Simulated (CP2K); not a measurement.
# Near-edge X-ray absorption of 2-pyrrolidone by TDDFT, part 3 of 3

Where do the core excitations of 2-pyrrolidone lie (C K edge), and which settings decide that?

CP2K 2026.2; core excitations of 2-pyrrolidone by linear-response TDDFT with core-valence separation.

So far. Step 2 (Geometry): The optimisation converged. Bond lengths (Å): O1–C2 1.231, C2–C3 1.532, C2–N6 1.378, C3–C4 1.537, C4–C5 1.546, C5–N6 1.459, C–H 1.095 to 1.104, N–H 1.015. Step 4 (GW2X correction, C K edge): Against PBEh(45%) in aug-cc-pVDZ, the leading lines move by +6.36 eV (C2, to 289.62), +6.04 eV (C3, to 289.97), +6.03 eV (C4, to 290.07) and +6.11 eV (C5, to 290.91).

**6. Full TDDFT, C K edge**

Level of this step: core excitations by linear-response TDDFT with core-valence separation, all-electron GAPW, PBEh(45%) (CP2K).

Changed: the Tamm–Dancoff approximation dropped. The orbitals of the earlier run with this functional and basis are copied in, so most of the SCF is skipped.

File run.inp:

```
&GLOBAL
  PROJECT mol
  RUN_TYPE ENERGY
  PRINT_LEVEL LOW
  PREFERRED_DIAG_LIBRARY SCALAPACK
&END GLOBAL
&FORCE_EVAL
  &DFT
    BASIS_SET_FILE_NAME EMSL_BASIS_SETS
    POTENTIAL_FILE_NAME POTENTIAL
    AUTO_BASIS RI_XAS MEDIUM
    CHARGE 0
    &MGRID
      CUTOFF 300
      REL_CUTOFF 50
      NGRIDS 5
    &END MGRID
    &QS
      METHOD GAPW
    &END QS
    &POISSON
      PERIODIC NONE
      PSOLVER WAVELET
    &END POISSON
    &SCF
      SCF_GUESS RESTART
      EPS_SCF 1.0E-07
      MAX_SCF 60
    &END SCF
    &XC
      &XC_FUNCTIONAL
        &HYB_GGA_XC_PBEH
          _BETA 0.45
        &END HYB_GGA_XC_PBEH
      &END XC_FUNCTIONAL
      &HF
        FRACTION 0.45
        &MEMORY
          MAX_MEMORY 6000
        &END MEMORY
      &END HF
    &END XC
    &XAS_TDP
      &DONOR_STATES
        DEFINE_EXCITED BY_INDEX
        ATOM_LIST 2 3 4 5
        STATE_TYPES 1s 1s 1s 1s
        N_SEARCH 6
        LOCALIZE
      &END DONOR_STATES
      TAMM_DANCOFF F
      N_EXCITED 30
      GRID C 150 200
      &KERNEL
        RI_REGION 3
        &XC_FUNCTIONAL
          &HYB_GGA_XC_PBEH
            _BETA 0.45
          &END HYB_GGA_XC_PBEH
        &END XC_FUNCTIONAL
        &EXACT_EXCHANGE
          FRACTION 0.45
        &END EXACT_EXCHANGE
      &END KERNEL
    &END XAS_TDP
    &LOCALIZE
    &END LOCALIZE
  &END DFT
  &SUBSYS
    &CELL
      ABC 13 13 13
      PERIODIC NONE
    &END CELL
    &TOPOLOGY
      &CENTER_COORDINATES
      &END CENTER_COORDINATES
    &END TOPOLOGY
    &COORD
      O     2.435278    0.945063   -0.141295
      C     1.278149    0.530984   -0.079074
      C     0.804823   -0.924744   -0.131964
      C    -0.671006   -0.870311    0.293078
      C    -1.112337    0.572825   -0.044086
      N     0.145464    1.307612    0.035139
      H     0.931316   -1.276314   -1.167352
      H     1.436929   -1.553477    0.504460
      H    -0.755778   -1.032315    1.375838
      H    -1.300930   -1.615700   -0.206037
      H    -1.555050    0.636602   -1.052962
      H    -1.848181    0.963208    0.671779
      H     0.211322    2.316566   -0.057522
    &END COORD
    &KIND O
      BASIS_SET aug-cc-pVDZ
      POTENTIAL ALL
    &END KIND
    &KIND C
      BASIS_SET aug-cc-pVDZ
      POTENTIAL ALL
    &END KIND
    &KIND N
      BASIS_SET aug-cc-pVDZ
      POTENTIAL ALL
    &END KIND
    &KIND H
      BASIS_SET aug-cc-pVDZ
      POTENTIAL ALL
    &END KIND
  &END SUBSYS
&END FORCE_EVAL
```

The run is started by

```
$ OMP_NUM_THREADS=2 cp2k.psmp -i run.inp -o run.out
```

Numbers of over 12 decimals in the logs are rounded to 6 here.

The program printed:

```text
 [... SCF ...]
 Total energy:                                              -286.370583
 [...]
  # Start of calculations for donor state of type 1s for atom   3 of kind C
    The following localized MO(s) have been associated with the donor state(s)
    based on the overlap with the components of a minimal STO basis:
                                             Spin   MO index     overlap(sum)
                                                1          6          0.99092
[...]
Mulliken population analysis retricted to the associated MO(s) yields:
                                                  Spin  MO index     charge
                                                     1         4      0.993
    Calculations done:
    First singlet XAS excitation energy (eV):                284.798096
  !===========================================================================!
  !     End of TDDFPT driven X-rays absorption spectroscopy calculations      !
  !===========================================================================!
 ENERGY| Total FORCE_EVAL ( QS ) energy [hartree]           -286.370583
```

Elapsed: 36 s, on 2 threads of Arm Neoverse V2, shared host; peak memory 2.1 GiB.

Against PBEh(45%) in aug-cc-pVDZ, the leading lines move by -0.01 eV (C2, to 283.25), 0.00 eV (C3, to 283.93), 0.00 eV (C4, to 284.04) and 0.00 eV (C5, to 284.80).

**7. A changed run, C K edge**

In this try the input is made faulty on purpose, to show what that does.

File run.inp:

```
&GLOBAL
  PROJECT mol
  RUN_TYPE ENERGY
  PRINT_LEVEL LOW
  PREFERRED_DIAG_LIBRARY SCALAPACK
&END GLOBAL
&FORCE_EVAL
  &DFT
    BASIS_SET_FILE_NAME EMSL_BASIS_SETS
    POTENTIAL_FILE_NAME POTENTIAL
    AUTO_BASIS RI_XAS MEDIUM
    CHARGE 0
    &MGRID
      CUTOFF 300
      REL_CUTOFF 50
      NGRIDS 5
    &END MGRID
    &QS
      METHOD GAPW
    &END QS
    &POISSON
      PERIODIC NONE
      PSOLVER WAVELET
    &END POISSON
    &SCF
      SCF_GUESS ATOMIC
      EPS_SCF 1.0E-07
      MAX_SCF 60
    &END SCF
    &XC
      &XC_FUNCTIONAL
        &HYB_GGA_XC_PBEH
          _BETA 0.45
        &END HYB_GGA_XC_PBEH
      &END XC_FUNCTIONAL
      &HF
        FRACTION 0.45
        &MEMORY
          MAX_MEMORY 6000
        &END MEMORY
      &END HF
    &END XC
    &XAS_TDP
      &DONOR_STATES
        DEFINE_EXCITED BY_INDEX
        ATOM_LIST 2 3 4 5
        STATE_TYPES 1s 1s 1s 1s
        N_SEARCH 6
        LOCALIZE
      &END DONOR_STATES
      TAMM_DANCOFF T
      N_EXCITED 30
      GRID C 150 200
      &KERNEL
        RI_REGION 3
        &XC_FUNCTIONAL
          &HYB_GGA_XC_PBEH
            _BETA 0.45
          &END HYB_GGA_XC_PBEH
        &END XC_FUNCTIONAL
        &EXACT_EXCHANGE
          FRACTION 0.45
        &END EXACT_EXCHANGE
      &END KERNEL
    &END XAS_TDP
    &LOCALIZE
    &END LOCALIZE
  &END DFT
  &SUBSYS
    &CELL
      ABC 7 7 7
      PERIODIC NONE
    &END CELL
    &TOPOLOGY
      &CENTER_COORDINATES
      &END CENTER_COORDINATES
    &END TOPOLOGY
    &COORD
      O     2.435278    0.945063   -0.141295
      C     1.278149    0.530984   -0.079074
      C     0.804823   -0.924744   -0.131964
      C    -0.671006   -0.870311    0.293078
      C    -1.112337    0.572825   -0.044086
      N     0.145464    1.307612    0.035139
      H     0.931316   -1.276314   -1.167352
      H     1.436929   -1.553477    0.504460
      H    -0.755778   -1.032315    1.375838
      H    -1.300930   -1.615700   -0.206037
      H    -1.555050    0.636602   -1.052962
      H    -1.848181    0.963208    0.671779
      H     0.211322    2.316566   -0.057522
    &END COORD
    &KIND O
      BASIS_SET aug-cc-pVDZ
      POTENTIAL ALL
    &END KIND
    &KIND C
      BASIS_SET aug-cc-pVDZ
      POTENTIAL ALL
    &END KIND
    &KIND N
      BASIS_SET aug-cc-pVDZ
      POTENTIAL ALL
    &END KIND
    &KIND H
      BASIS_SET aug-cc-pVDZ
      POTENTIAL ALL
    &END KIND
  &END SUBSYS
&END FORCE_EVAL
```

The program printed:

```text
 [... SCF ...]
 *** WARNING in pw/ps_wavelet_methods.F:234 :: Density non-zero on the ***
 *** edges of the unit cell: wrong results in WAVELET solver           ***
 *** WARNING in pw/ps_wavelet_methods.F:234 :: Density non-zero on the ***
 *** edges of the unit cell: wrong results in WAVELET solver           ***
 *** WARNING in pw/ps_wavelet_methods.F:234 :: Density non-zero on the ***
 *** edges of the unit cell: wrong results in WAVELET solver           ***
 *** WARNING in pw/ps_wavelet_methods.F:234 :: Density non-zero on the ***
[...]
Mulliken population analysis retricted to the associated MO(s) yields:
                                                  Spin  MO index     charge
                                                     1         4      0.993
    Calculations done:
    First singlet XAS excitation energy (eV):                280.652438
  !===========================================================================!
  !     End of TDDFPT driven X-rays absorption spectroscopy calculations      !
  !===========================================================================!
 ENERGY| Total FORCE_EVAL ( QS ) energy [hartree]           -286.375023
[key lines of the parts left out:]
Total energy:                                              -286.375023
```

Elapsed: 59 s, on 2 threads; peak memory 1.6 GiB.

The input has a fault: the box is far too small for the diffuse states. Against PBEh(45%) in aug-cc-pVDZ, the leading lines move by 0.00 eV (C2, to 283.26), -0.03 eV (C4, to 284.01) and +0.12 eV (C5, to 284.92). For C3 the rule picks another line of the list in the two runs, so no shift is given. The next line of C2 over the strength cut lies 5.28 eV higher, against 5.11.

| atom | energy (eV) | states | strength, one atom |
| --- | --- | --- | --- |
| C2 (bonded to C, N and O) | 283.26 | 1 | 0.0733 |
|  | 288.54 | 1 | 0.0034 |
|  | 288.94 | 1 | 0.0042 |
|  | 289.09 | 1 | 0.0023 |
| C3 (bonded to 2 C and 2 H) | 283.86 | 1 | 0.0058 |
|  | 284.16 | 1 | 0.0045 |
|  | 284.55 | 1 | 0.0027 |
|  | 284.96 | 1 | 0.0027 |
| C4 (bonded to 2 C and 2 H) | 284.01 | 1 | 0.0090 |
|  | 284.34 | 1 | 0.0089 |
|  | 284.97 | 1 | 0.0024 |
|  | 285.18 | 1 | 0.0049 |
| C5 (bonded to C, N and 2 H) | 284.92 | 1 | 0.0105 |
|  | 285.17 | 1 | 0.0120 |
|  | 285.69 | 1 | 0.0149 |
|  | 286.25 | 1 | 0.0173 |

**8. The C K edge level by level**

| level | exact exchange (%) | C2 (eV) | C3 (eV) | C4 (eV) | C5 (eV) |
| --- | --- | --- | --- | --- | --- |
| PBEh(45%) | 45 | 283.26 | 283.93 | 284.04 | 284.80 |
| PBEh(45%) + GW2X | 45 | 289.62 | 289.97 | 290.07 | 290.91 |

Leading lines.

**9. Summary of results**

```
C 1s ionisation energy, PBEh(45%) + GW2X  : C2 295.13, C3 292.26, C4 292.40 and C5 293.36 eV
C K edge, leading lines, PBEh(45%) + GW2X : C2 289.62 eV, C3 289.97 eV, C4 290.07 eV and C5 290.91 eV
```

At PBEh(45%) + GW2X the leading lines run from C2 (bonded to C, N and O) to C5 (bonded to C, N and 2 H) over 1.29 eV. Lines are vertical, at one geometry, with no vibrational structure. GW2X ionisation energies and lines can be off by 1 to 2 eV either way, and a good line position may hide errors that cancel. These values hold no scalar relativity, about 0.1 eV for C 1s. Rydberg lines, and the discretised continuum above threshold, depend on the basis and the box.

[Banner, clock and machine lines of the logs are left out without a mark of their own.]

[Logs are printed without paths, hosts, clocks, repeated set-up lines and the standing remarks that a program may print on its own settings, such as how far it seeks lower states.]

[Hosts, paths, dates, database ids (printed as entryN), source tags and the programs' standing remarks are cut or masked in the printed files.]
